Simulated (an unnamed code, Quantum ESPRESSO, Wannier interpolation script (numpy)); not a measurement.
**1 ML Co on Ir(001), 1 substrate layers: anomalous Hall and Nernst conductivities from Wannier functions**

How large a transverse current does the Berry curvature of 1 ML Co on Ir(001), 1 substrate layers drive, and how does it follow the filling?

Calculated with the unnamed code; PBE, plane waves, spinors with spin–orbit coupling; Wannier interpolation.

Report form: the programs' logs are mostly left out.

### Step 1. Starting point

The cell holds 2 atoms: 1 Ir and 1 Co. Its edges and angles: a = 2.709 Å, b = 2.709 Å, c = 15.765 Å, α = 90.0°, β = 90.0°, γ = 90.0°. pseudomorphic film on a typed substrate lattice, hard-sphere layer spacings, unrelaxed, 14 A of vacuum. Vacuum lies along c.

 

### Step 2. Self-consistent run

Without spin–orbit coupling the anomalous Hall conductivity of a collinear magnet vanishes, so the run uses two-component states. It also sets the energy scale for the windows of the Wannier step. With the coupling on, the direction of the moments lowers the symmetry and decides which components may be finite. A path through the zone is solved too, as a test for the model.

Starting order: parallel moments, majority spin along (0.00, 0.00, 1.00).

The input, input.yaml:

```yaml
crystal:
  lattice:
    - [2.709068, 0.0, 0.0]
    - [0.0, 2.709068, 0.0]
    - [0.0, 0.0, 15.764674]
  atoms:
    - { symbol: Ir, position: [0.0, 0.0, 0.444031] }
    - { symbol: Co, position: [0.5, 0.5, 0.555969], spin: 2.0, spin_axis: [0.0, 0.0, 1.0] }
kpoints:
  mp_grid: { grid: [8, 8, 1] }
  band_path:
    path: [[0.0, 0.0, 0.0], [0.0, 0.5, 0.0], [0.5, 0.5, 0.0], [0.0, 0.0, 0.0]]
    npoints: 15
scf:
  occupations: { method: fermi_dirac, width: 0.05 }
  n_extra_bands: 20
  max_iter: 120
hamiltonian:
  xc: pbe
  pseudopotentials: { kind: nc_fr }
magnetization:
  noncollinear: true
  spin_orbit: true
basis:
  ecutwfc: 1040.0
output:
  write_bands: true
  eigenvalues: true
checkpoint:
  write: ck
```

On the command line:

```sh
dft run input.yaml --threads 2 --pin off --max-ram 6144MiB --backend cpu --events-out ev --progress --plain --runs-dir out
```

Elapsed: 5.3 min, on 2 threads of Arm Neoverse N1, shared host; peak memory 1.4 GiB; 11 min of CPU time.

Read from the output:

- Fermi energy: 1.250 eV
- magnetization: 2.270 μB

Spin moment about the atom, smooth weight 0.5 Å wide by atom:

```
atom  x (μB)  y (μB)  z (μB)  size
 Ir1    0.00    0.00    0.30  0.30
 Co2    0.00    0.00    1.84  1.84
```

The run ends ferromagnetic, in the typed pattern.

The cutoff lies under the one recommended for these potentials, to save time; total energies need not be converged at it.

### Step 3. Wannier functions

Hall sums need up to millions of k-points, far too many to solve directly. Wannier functions carry the Hamiltonian from a coarse mesh to any point. States in the frozen window are kept exactly on the mesh, and the wide outer window gives the s and p orbitals states to project on.

Trial orbitals: Ir 6s, Ir 6p, Ir 5d, Co 4s, Co 4p and Co 3d (36 spinor functions). The windows are counted from the Fermi energy of the run before: outer to 38.0 eV above it, frozen to 3.0 eV.

input.yaml, the sections that differ from step 2:

```yaml
kpoints:
  mp_grid: { grid: [8, 8, 1] }
checkpoint:
  read: ck
  post_process_only: true
output:
  wannier:
    kmesh: [5, 5, 1]
    projections:
      - { species: Ir, l: s, shell: 6 }
      - { species: Ir, l: p, shell: 6 }
      - { species: Ir, l: d, shell: 5 }
      - { species: Co, l: s, shell: 4 }
      - { species: Co, l: p, shell: 4 }
      - { species: Co, l: d, shell: 3 }
    seedname: w
    disentanglement: { window: [-6.72, 39.25], frozen_window: [-6.72, 4.25] }
# crystal, scf, hamiltonian, magnetization, basis: as in step 2
```

Run time: 14 min. Hardware: 2 threads; peak memory 2.3 GiB.

The run wrote the overlaps, projections and energies for the next step.

### Step 4. Berry-phase sums

The Berry curvature peaks sharply where spin–orbit coupling splits states near the Fermi energy, so the sum is repeated on finer meshes, and a temperature smooths the occupation step.

A script picks the subspace from the projections, lowers the spread by a short descent, and takes spin and orbital operators from the orthonormalised projections. Pairs of states closer than 0.02 eV are damped in the spin and orbital sums (the key broadening serves the optics alone). Meshes are rounded to multiples of the Wannier mesh, and the results are averaged over the point group, which imposes its zeros and equalities. The tops of the windows are set anew from the energies on the Wannier mesh. The cell holds 15.8 Å along the normal, vacuum included. Logs give S/cm of that cell; tables and results give the sheet's conductance, and components with a current or field along the normal have no meaning. The axis is that of the majority spin, which the programs print as a positive magnetization.

The input, berry.in:

```
seed = w
model = projections
fermi_energy = 1.25034
temperature = 300
threads = 2
electrons = 18
moments = 0.000 0.000 0.304  -0.000 -0.000 1.837
meshes = 60 60 1  130 130 1  195 195 1
reduce_mesh = true
outer_window = -6.72 39.17
frozen_window = -6.72 4.25
subspace_iterations = 15
spread_steps = 150
start = atomic
broadening = 0.05
plane = -0.5 -0.5 -0.0  1 0 0  0 1 0
plane_points = 61
node_window = 0.2
node_mesh = 14
tight_binding_limit = true
bands_file = bands.tsv
path = 0 0 0  0 0.5 0  0.5 0.5 0  0 0 0
check_window = 1.5
```

On the command line:

```sh
python berry.py berry.in
```

Elapsed: 56 s, on 2 threads; peak memory 0.35 GiB; 93 s of CPU time.

The model's spin moment lies too far from the self-consistent one (limit: 5 % plus 0.06 μB), so its sums are not taken as properties.

Numbers from this step:

* least singular value of the projections: 0.09030
* miss along the path near the Fermi energy, r.m.s.: 0.009214 eV
* miss along the path near the Fermi energy, largest: 0.07820 eV

### Step 5. Another try

This run tests a mistake that is easy to make.

The input, berry.in:

```
seed = w
model = projections
fermi_energy = 2.25034
temperature = 300
threads = 2
moments = 0.000 0.000 0.304  -0.000 -0.000 1.837
meshes = 60 60 1  130 130 1
reduce_mesh = true
outer_window = -6.72 39.17
frozen_window = -6.72 4.25
subspace_iterations = 15
spread_steps = 150
start = atomic
broadening = 0.05
# the Fermi level is taken as typed
bands_file = bands.tsv
path = 0 0 0  0 0.5 0  0.5 0.5 0  0 0 0
check_window = 1.5
```

On the command line:

```sh
python berry.py berry.in
```

The job ended after 27 s (2 threads; peak memory 0.35 GiB).

The run finished. A setting was moved off its sound value on purpose, so it serves as a test and not as the result.

The fault put into the input: a Fermi level taken from another zero of energy (fermi_energy = 2.25).

Side by side:

```
                                               quantity  this run  first run  difference
 miss along the path near the Fermi energy, r.m.s. (eV)  0.035682  0.0092141      0.0265
miss along the path near the Fermi energy, largest (eV)   0.53745   0.078203       0.459
           Hall conductivity along the spin axis (e²/h)     2.202      -1.33        3.53
                 spin Hall conductivity ((hbar/e) e²/h)     1.235      0.062        1.17
```

The Hall conductivity along the spin axis changes sign: 2.20 e²/h against -1.33 e²/h.

Plane-wave energies have no fixed zero, so a Fermi energy from another run or program fills the wrong states. It has to come from the same run, or from counting electrons in the model.

### Step 6. A changed input

input.yaml, the sections that differ from step 3:

```yaml
output:
  wannier:
    kmesh: [5, 5, 1]
    projections:
      - { species: Ir, l: s, shell: 6 }
      - { species: Ir, l: d, shell: 5 }
      - { species: Co, l: s, shell: 4 }
      - { species: Co, l: d, shell: 3 }
    seedname: w
    disentanglement:
      window: [-6.72, 7.25]
      frozen_window: [-6.72, 0.25]
      conv_tol: 1.0e-07
      mix: 1.0
    minimise: true
    conv_tol: 1.0e-05
    max_iter: 1500
    write_tb: true
    ahc: { kmesh: [20, 20, 1], sigma_tolerance_s_per_cm: 50.0 }
# crystal, kpoints, scf, hamiltonian, magnetization, basis, checkpoint: as in step 3
```

On the command line:

```sh
dft run input.yaml --threads 2 --pin off --max-ram 6144MiB --backend cpu --events-out ev --progress --plain --runs-dir out
```

Elapsed: 2.4 min, on 2 threads; peak memory 0.89 GiB; 4.8 min of CPU time.

The run finished. A setting was moved off its sound value on purpose, so it serves as a test and not as the result.

The fault put into the input: no p orbitals.

Without p functions the model has too few functions for the states around the Fermi energy. The p orbitals have to be projected too.

### Step 7. Results

| Item | Value |
| --- | --- |
| Hall conductivities | none obtained |

What this shows: No Hall value is taken from this chain: the model's moment is off, as told above.

[Logs and program files are shortened in this print: banners, set-up blocks, solver, clock and traceback lines can be left out without a mark of their own.]

[Logs are printed without paths, hosts, clocks, repeated set-up lines and the standing remarks that a program may print on its own settings, such as how far it seeks lower states.]

[Hosts, paths, dates, database ids (printed as entryN), source tags and the programs' standing remarks are cut or masked in the printed files.]

[Where a cell is said to come from a database of computed structures, the database is the Materials Project.]

[Lattice constants of own cells that a recipe calls measured were typed without a cited source.]

[This study's Quantum ESPRESSO runs used version 7.5.]
